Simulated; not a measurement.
# WSi2N4/WSi2N4 (MoSi2N4 type bilayer): band edges against the vacuum level

Wanted: ionisation potential and electron affinity of WSi2N4/WSi2N4 (MoSi2N4 type bilayer) from density functionals and G0W0.

Main program and level: unnamed code; density functionals and G0W0, plane waves, PAW, Coulomb interaction cut off across the vacuum.

**1. Set-up**

The cell holds 14 atoms: 2 W, 8 N and 4 Si. Cell: a = 2.883 Å, b = 2.883 Å, c = 56.900 Å, α = 90.0°, β = 90.0°, γ = 120.0°. It derives from N4Si2W1. Regions: layer 1 (WSi2N4), 7 atoms (1 W, 4 N and 2 Si); layer 2 (WSi2N4), 7 atoms (1 W, 4 N and 2 Si). Vacuum lies along c.

Structure file:

```xyz
14
Lattice="2.8826 0.0000 0.0000 -1.4413 2.4964 0.0000 0.0000 0.0000 56.9000" Properties=species:S:1:pos:R:3
W     0.0000    0.0000   23.5179
N     0.0000    1.6643   24.7595
N     0.0000    1.6643   22.2751
Si    0.0000    1.6643   26.4929
Si    0.0000    1.6643   20.5401
N     1.4413    0.8321   26.9967
N     1.4413    0.8321   20.0321
W     1.4413    0.8321   33.3821
N     0.0000    1.6643   34.6249
N     0.0000    1.6643   32.1405
Si    0.0000    1.6643   36.3599
Si    0.0000    1.6643   30.4071
N     0.0000    0.0000   36.8679
N     0.0000    0.0000   29.9033
```

The structure was relaxed with PBEsol-D3(BJ). In the band run's own cell and settings the largest force is 0.09 eV/Å. The runs that relaxed it are not among those shown. Spin-orbit coupling is left out unless a step names it. The Coulomb interaction is cut off across the vacuum.

**2. PBEsol, 9×9×1 mesh**

Levels along a band path, at the cheap level, show where the edges lie and whether the meshes to come will hold them.

This step: DFT, PBEsol, plane waves, PAW; PAW set soft_1.

Contents of input.yaml:

```yaml
crystal:
  lattice:
    - [2.8825925047, 0.0, 0.0]
    - [-1.4412962523, 2.4963983378, 0.0]
    - [0.0, 0.0, 56.9]
  atoms:
    - { symbol: W, position: [0.0, 0.0, 0.4133203399] }
    - { symbol: "N", position: [0.3333333333, 0.6666666667, 0.4351404233] }
    - { symbol: "N", position: [0.3333333333, 0.6666666667, 0.3914787522] }
    - { symbol: Si, position: [0.3333333333, 0.6666666667, 0.4656037339] }
    - { symbol: Si, position: [0.3333333333, 0.6666666667, 0.3609861213] }
    - { symbol: "N", position: [0.6666666667, 0.3333333333, 0.4744589381] }
    - { symbol: "N", position: [0.6666666667, 0.3333333333, 0.352058323] }
    - { symbol: W, position: [0.6666666667, 0.3333333333, 0.5866796601] }
    - { symbol: "N", position: [0.3333333333, 0.6666666667, 0.6085212478] }
    - { symbol: "N", position: [0.3333333333, 0.6666666667, 0.5648595767] }
    - { symbol: Si, position: [0.3333333333, 0.6666666667, 0.6390138787] }
    - { symbol: Si, position: [0.3333333333, 0.6666666667, 0.5343962661] }
    - { symbol: "N", position: [0.0, 0.0, 0.647941677] }
    - { symbol: "N", position: [0.0, 0.0, 0.5255410619] }
  periodic: [true, true, false]
kpoints:
  mp_grid: { grid: [9, 9, 1] }
  band_path:
    path:
      - [0, 0, 0]
      - [0.5, 0, 0]
      - [0.3333333333333, 0.3333333333333, 0]
      - [0, 0, 0]
    npoints: 10
hamiltonian:
  xc: pbesol
  pseudopotentials: { kind: paw, paw: { folder: soft_1 }, xc_functional: pbe }
scf:
  occupations: { method: fermi_dirac, width: 0.02 }
  n_extra_bands: 8
output:
  eigenvalues: true
  forces: true
  stress: true
  write_density: true
  write_potential: true
  elf: true
  volumetric_format: npy
```

Launch:

```console
$ dft run input.yaml --threads 3 --pin off --max-ram 92160MiB --backend cuda --events-out ev --progress --plain --runs-dir out --devices 1 --max-vram 13GiB
```

Numbers of over 12 decimals in the logs are rounded to 6 here.

Log:

```text
scf.n_extra_bands = 8 over 42 filled bands (N_el = 84.0): the run solves 50 bands
GPUs: using 1 of 1 available (devices: 1).
Engine: dft, x86_64-unknown-linux-gnu
Pseudopotentials: kind: paw
Pseudopotential: W, paw, valence charge 14, recommended cutoff 420 eV (normal), soft_1/W.paw
Pseudopotential: N, paw, valence charge 5, recommended cutoff 420 eV (normal), soft_1/N.paw
Pseudopotential: Si, paw, valence charge 4, recommended cutoff 420 eV (normal), soft_1/Si.paw
Functional definition: PBEsol
  exchange = pbesol_x
  correlation = pbesol_c
device memory: the entry about to start is reckoned to put 5.8 GiB on a device that reports 42.9 GiB free (of which the cap on the GPU budget leaves the run 13.0 GiB)
GPU FFT provider: cuFFT
GPU libraries: cuBLAS 13.8.2, cuFFT 12.4.0, cuSOLVER 12.3.4
Crystal: 14 atoms, lattice volume = 409.458 Å³
Basis set: ecut = 420 eV, 7991 PW (Γ), exchange–correlation on 40×40×768 points (8 copies of the dense FFT grid, shifted against one another)
Bands: 50, of which v1, the nominal top of the filled ones, is band 42 counted from 1 (41 counted from 0)
Symmetry: 12 space group operations
Space group: P-3m1 (ITA 164), of the structure as read, at distance tolerance 7.4e-5 Å
k-points: 12 of 81
Non-local potential: W, projectors of the file, l = 0: 3, l = 1: 2, l = 2: 2, l = 3: 1
Non-local potential: N, projectors of the file, l = 0: 2, l = 1: 2, l = 2: 1
Non-local potential: Si, projectors of the file, l = 0: 2, l = 1: 2, l = 2: 1
PAW form: soft (Blöchl's): semilocal exchange-correlation on the pseudo side does not see the compensation charge
PAW frozen core: W, regenerated for the run's functional, and the local potential with it (the file was generated under x = pbe(κ = 0.804, μ = 0.219515), c = pbe(β = 0.066725))
PAW frozen core: N, regenerated for the run's functional, and the local potential with it (the file was generated under x = pbe(κ = 0.804, μ = 0.219515), c = pbe(β = 0.066725))
PAW frozen core: Si, regenerated for the run's functional, and the local potential with it (the file was generated under x = pbe(κ = 0.804, μ = 0.219515), c = pbe(β = 0.066725))
PAW one-centre angular grid: W, 590 points (default); XC on 64 Gauss nodes
PAW one-centre angular grid: N, 110 points (default); XC on 64 Gauss nodes
PAW one-centre angular grid: Si, 110 points (default); XC on 64 Gauss nodes
Initial density: superposition of atomic densities (neutral atoms: chi_scale 0, normalization atom)
Initial wavefunctions: pseudopotential atomic-orbital guess
GPU buffer pool allocated for 153600 grid points (all kernels)
GPU transforms: local potential and band sums: pruned to the plane-wave sphere, on 20×20×384
Functional: x = pbesol(κ = 0.804, μ = 0.123457), c = pbesol(β = 0.046)
SCF iter   1: F=—  HF=-26058.045072 eV  |F-HF|=—  |Δ(HF+E_count)|=         —  Δρ=1.03e-1  dr2=4.73e1  ethr=3.10e-3  ⟨swp⟩=14.8  Hψ=4880  notcnv=0
preconditioner: auto → Resta (q_TF=auto, 2.095 Å⁻¹)  ε∞=2.4  [insulator: Δε(μ)=2.377 eV  Ē_g=12.983 eV  σ=0.020 eV  W_gap=1.00  n_scr=36 (ndim 8)  ℏωp=15.1 eV  f_vac=0.641  D(μ)=0.00/eV (n_scr^D=0)  ε∞_Penn≈2.4  vacuum switching on, ρ_ref=1.2e-2 e/Å³]
SCF iter   2: F=—  HF=-26045.501481 eV  |F-HF|=—  |Δ(HF+E_count)|=    1.25e1  Δρ=4.14e-2  dr2=7.25e0  ethr=3.10e-3  ⟨swp⟩=6.0  Hψ=2299  notcnv=0  defer=30
SCF iter   3: F=—  HF=-26044.280142 eV  |F-HF|=—  |Δ(HF+E_count)|=    1.22e0  Δρ=1.80e-2  dr2=9.00e-1  ethr=3.10e-3  ⟨swp⟩=4.8  Hψ=1513  notcnv=0  defer=30
SCF iter   4: F=—  HF=-26044.127581 eV  |F-HF|=—  |Δ(HF+E_count)|=   1.53e-1  Δρ=7.26e-3  dr2=1.47e-1  ethr=1.07e-3  ⟨swp⟩=3.6  Hψ=1179  notcnv=0  defer=30
SCF iter   5: F=—  HF=-26044.110404 eV  |F-HF|=—  |Δ(HF+E_count)|=   1.72e-2  Δρ=1.12e-3  dr2=1.01e-2  ethr=1.75e-4  ⟨swp⟩=4.2  Hψ=1448  notcnv=0  defer=30
SCF iter   6: F=—  HF=-26044.109998 eV  |F-HF|=—  |Δ(HF+E_count)|=   4.06e-4  Δρ=5.01e-4  dr2=1.49e-3  ethr=1.20e-5  ⟨swp⟩=5.2  Hψ=1500  notcnv=0  defer=30
SCF iter   7: F=—  HF=-26044.110319 eV  |F-HF|=—  |Δ(HF+E_count)|=   3.21e-4  Δρ=3.24e-4  dr2=1.61e-3  ethr=1.78e-6  ⟨swp⟩=4.0  Hψ=1495  notcnv=0  defer=30
SCF iter   8: F=—  HF=-26044.110242 eV  |F-HF|=—  |Δ(HF+E_count)|=   7.70e-5  Δρ=1.07e-4  dr2=9.30e-5  ethr=1.78e-6  ⟨swp⟩=2.8  Hψ=852  notcnv=0  defer=30
SCF iter   9: F=—  HF=-26044.110515 eV  |F-HF|=—  |Δ(HF+E_count)|=   2.73e-4  Δρ=4.52e-5  dr2=1.74e-5  ethr=1.11e-7  ⟨swp⟩=3.3  Hψ=1372  notcnv=0  defer=30
SCF iter  10: F=—  HF=-26044.110514 eV  |F-HF|=—  |Δ(HF+E_count)|=   1.58e-6  Δρ=1.18e-5  dr2=1.08e-6  ethr=2.07e-8  ⟨swp⟩=3.6  Hψ=1294  notcnv=0  defer=30
SCF iter  11: F=—  HF=-26044.110514 eV  |F-HF|=—  |Δ(HF+E_count)|=   1.46e-7  Δρ=4.97e-6  dr2=1.17e-7  ethr=1.29e-9  ⟨swp⟩=3.5  Hψ=1423  notcnv=0  defer=30
SCF iter  12: F=-26044.110514 eV  HF=-26044.110514 eV  |F-HF|=6.98e-10  |Δ(HF+E_count)|=   2.27e-8  Δρ=1.45e-6  dr2=8.43e-9  ethr=1.19e-10  ⟨swp⟩=35.1  Hψ=8679  notcnv=0
SCF 1 converged in 12 iterations: F = -26044.110514 eV  dr2 = 8.43e-9
[...]
device memory: the entry about to start is reckoned to put 4.1 GiB on a device that reports 43.9 GiB free (of which the cap on the GPU budget leaves the run 13.0 GiB)
NSCF: frozen V_eff on 31 k-points
WARN: The output density's exchange-correlation potential varies sharply where the density is thin. Do not read a vacuum level from v_tot or v_xc, or from such a field of the output density. On a cell that repeats whose density bears no net charge and no dipole along the vacuum's axis use v_es (v_loc + v_h of the components); under efield.dipole_correction with no amplitude use v_es + v_field, which holds any externa [...]
SCF converged after 12 iterations
Free energy (F): -26044.110514 eV
Harris-Foulkes:  -26044.110514 eV  (|F-HF|=6.98e-10)
Internal energy: -26044.110514 eV  (E = F + TS)
E sigma→0 (E₀):  -26044.110514 eV
Fermi energy:    -4.137130 eV
--- Per-component energies (eV) ---
  E_band       = -1730.933199
  E_kinetic    = 2076.886751
  E_local      = -711814.985556  (includes V_loc(G=0)·N_el)
  E_nonlocal   = 320.533390
  E_hartree    = 354727.436518
  E_xc         = -1237.822238
  E_vxc        = -1267.975605  (∫ρ·V_xc dr)
  E_paw        = -19881.962701  (= ΣΔE_a)
  E_vpaw       = -500.259446  (= ΣTr[D̂ρ^β])
  E_aug_tail   = 0.007183  (compensation charges beyond the density's cutoff)
  E_ewald      = 349765.001390
  E_core_change = 0.794749  (= ΣΔE_core)
  E_smearing   = -0.000000  (= −TS)
  E_closure    = -0.000000  (closes the sum)
  Σ components = -26044.110514   (vs F -26044.110514, Δ=0.00e0)
--- Forces (eV/Å), atoms counted from 1 ---
  atom   1  W     -0.00000000     0.00000000    -0.03249461
  atom   2  N      0.00000000    -0.00000000     0.00824105
  atom   3  N      0.00000000    -0.00000000    -0.02189990
  atom   4  Si     0.00000000    -0.00000000     0.00009042
  atom   5  Si     0.00000000    -0.00000000    -0.08654281
  atom   6  N      0.00000000     0.00000000     0.00445949
  atom   7  N     -0.00000000     0.00000000    -0.03773204
  atom   8  W      0.00000000    -0.00000000     0.03249461
  atom   9  N     -0.00000000     0.00000000     0.02189990
  atom  10  N     -0.00000000     0.00000000    -0.00824105
  atom  11  Si    -0.00000000     0.00000000     0.08654281
  atom  12  Si     0.00000000     0.00000000    -0.00009042
  atom  13  N      0.00000000    -0.00000000     0.03773204
  atom  14  N      0.00000000    -0.00000000    -0.00445949
  max |Σ_I F_I| component: 2.78e-17 eV/Å
--- 2D stress c σ (N/m, compression-positive) ---
        7.350151      -0.000000       0.000000
       -0.000000       7.350151       0.000000
        0.000000       0.000000       0.000000
  P = ½ c Tr σ = 7.3502 N/m
--- Band table (eV; the first three rows and the last of 12) ---
  k-point 0: bands = [... 38 lower, -8.0536, -7.5518, -5.2150, -5.1181, -2.2190, -2.2190, -2.2181, -2.2181, ... 4 higher]
  k-point 1: bands = [... 38 lower, -7.7860, -7.4905, -5.4900, -5.4519, -2.4551, -2.3645, -2.2160, -2.2150, ... 4 higher]
  k-point 2: bands = [... 38 lower, -7.9225, -7.5751, -6.3027, -6.2862, -2.2791, -2.2071, -2.1172, -2.1160, ... 4 higher]
  k-point 11: bands = [... 38 lower, -7.7708, -7.7708, -5.5304, -5.5304, -3.0887, -3.0887, -0.5249, -0.3327, ... 4 higher]
  ° read free of the cell's end (the report's vacuum.weakly_bound_levels)
```

Run time: 11 s. Hardware: 1 × NVIDIA H100 80GB HBM3 (shared by 6 runs) with 3 threads of AMD EPYC 7R13 (Zen 3), shared host; peak memory 1.1 GiB; 14 s of CPU time.

In the SCF lines HF is the Harris–Foulkes energy and dr2 the Hartree energy of the density residual, in eV; the loop may stop once dr2 is under the threshold and the program's other checks hold. Hψ counts applications of the Hamiltonian.

Numbers from this step:

| Quantity | Value |
| --- | --- |
| filled bands | 42 |
| gap | 1.876 eV |
| valence top at | Γ |
| conduction bottom at | M |
| least direct gap | 2.442 eV |
| cell height | 56.90 Å |
| thickness between outer atoms | 16.84 Å |
| ionisation potential (top face) | 5.118 eV |
| electron affinity (top face) | 3.242 eV |

The gap is indirect, with the least direct gap 0.57 eV higher.

The planar mean of the electrostatic potential energy by height above the sheet's middle:

height above the sheet's middle (Å), planar mean of the electrostatic potential energy (eV) and a bar from the least value:
```
      -12        0.0 ##############################
      -11        0.0 ##############################
      -10       -0.2 ##############################
       -9       -6.4 ######################
       -8      -21.8 ###
       -7       -6.3 ######################
       -6      -14.0 ############
       -5      -23.9 
       -4      -14.6 ############
       -3       -5.8 #######################
       -2      -20.0 #####
       -1       -9.7 ##################
        0       -0.6 #############################
        1       -9.7 ##################
        2      -20.0 #####
        3       -5.8 #######################
        4      -14.6 ############
        5      -23.9 
        6      -14.0 ############
        7       -6.3 ######################
        8      -21.8 ###
        9       -6.4 ######################
       10       -0.2 ##############################
       11        0.0 ##############################
       12        0.0 ##############################
```

**3. HSE06, 9×9×1 mesh**

The screened hybrid is the usual rung above semilocal functionals: a quarter of exact exchange, cut off beyond a few ångström.

This step: DFT, HSE06, plane waves, PAW; PAW set soft_1.

input.yaml: that of step 2 with these lines changed.

```diff
@@ -24,13 +24,9 @@
   band_path:
-    path:
-      - [0, 0, 0]
-      - [0.5, 0, 0]
-      - [0.3333333333333, 0.3333333333333, 0]
-      - [0, 0, 0]
-    npoints: 10
+    path: [[0.0, 0.0, 0.0], [0.5, 0.0, 0.0], [0.3333333333, 0.3333333333, 0.0]]
+    npoints: 1
 hamiltonian:
-  xc: pbesol
-  pseudopotentials: { kind: paw, paw: { folder: soft_1 }, xc_functional: pbe }
+  xc: hse06
+  pseudopotentials: { kind: paw, paw: { folder: soft_1 } }
 scf:
-  occupations: { method: fermi_dirac, width: 0.02 }
+  occupations: { method: fixed }
   n_extra_bands: 8
@@ -38,4 +34,2 @@
   eigenvalues: true
-  forces: true
-  stress: true
   write_density: true
```

Log:

```text
[...]
GPUs: using 1 of 1 available (devices: 1).
[...]
davidson cushion auto → on  (no smearing: the cushion is to keep the highest requested band from converging to the state above it; pin scf.eigensolver.cushion to override)
[...]
GPU FFT provider: cuFFT
GPU libraries: cuBLAS 13.8.2, cuFFT 12.4.0, cuSOLVER 12.3.4
Crystal: 14 atoms, lattice volume = 409.458 Å³
Basis set: ecut = 420 eV, 7991 PW (Γ)
Bands: 50, of which v1, the nominal top of the filled ones, is band 42 counted from 1 (41 counted from 0)
Symmetry: 12 space group operations
[...]
k-points: 12 of 81
[...]
GPU buffer pool allocated for 153600 grid points (all kernels)
[...]
iter 1 solved again at ethr=6.42e-2 eV; its pass at ethr=1.00e-1 eV (dr2=5.39e1 eV) is discarded
[...]
NSCF: frozen V_eff on 3 k-points
[...]
hybrid SCF converged: 2 outer / 10 inner (+10 warm-up), last move |dexx| = 2.07e-6 eV, tail = 1.98e-7 eV
Stability not checked: this state was not tested for a lower state beside it, because the functional holds exact exchange (a hybrid, or Hartree-Fock), whose exchange loop this test does not read (fock_operator; see scf.lower_state_search)
Free energy (F): -26403.582965 eV
Frozen-core exchange: fock
[...]
Internal energy: -26403.582965 eV  (E = F + TS)
E sigma→0 (E₀):  -26403.582965 eV
Fermi energy:    -5.540924 eV
[...]
--- Band table (eV; the first three rows and the last of 12) ---
  k-point 0: bands = [... 38 lower, -8.8529, -8.4437, -5.6282, -5.5409, -1.8014, -1.8014, -1.8004, -1.8004, ... 4 higher]
  k-point 1: bands = [... 38 lower, -8.6582, -8.3806, -5.9561, -5.9199, -2.0195, -1.9378, -1.8014, -1.8004, ... 4 higher]
  k-point 2: bands = [... 38 lower, -8.8216, -8.4748, -6.8380, -6.8239, -1.8503, -1.7822, -1.6957, -1.6944, ... 4 higher]
  k-point 11: bands = [... 38 lower, -8.7030, -8.7030, -5.9449, -5.9449, -2.9127, -2.9127, 0.1183, 0.2995, ... 4 higher]
  the weakly bound empty levels are not read free of the cell's end (exact_exchange)
```

Elapsed: 74 s, on 1 × NVIDIA H100 80GB HBM3 (shared by 6 runs) with 3 threads; peak memory 2.5 GiB.

Numbers from this step:

| Item | Value |
| --- | --- |
| gap | 2.628 eV |
| valence top at | Γ |
| conduction bottom at | K |
| least direct gap | 3.032 eV |
| cell height | 56.90 Å |
| thickness between outer atoms | 16.84 Å |
| ionisation potential (top face) | 5.541 eV |
| electron affinity (top face) | 2.913 eV |
| exact-exchange fraction | 0.25 |

The gap stands +0.75 eV against PBEsol, and the conduction bottom moves to (0.333, 0.333, 0.000).

[end of part 1 of 2]

[Paths, hosts, dates, memory and timing lines, banners, echoed tables and standing remarks are left out of the program output.]

[Logs are printed without paths, hosts, clocks, repeated set-up lines and the standing remarks that a program may print on its own settings, such as how far it seeks lower states.]

[Runs of the session that timed out or met a known fault of the program may be left out.]

[Cells called generated may have been cut or substituted from an entry of the Crystallography Open Database or the Materials Project.]

[Hosts, paths, dates, database ids (printed as entryN), source tags and the programs' standing remarks are cut or masked in the printed files.]
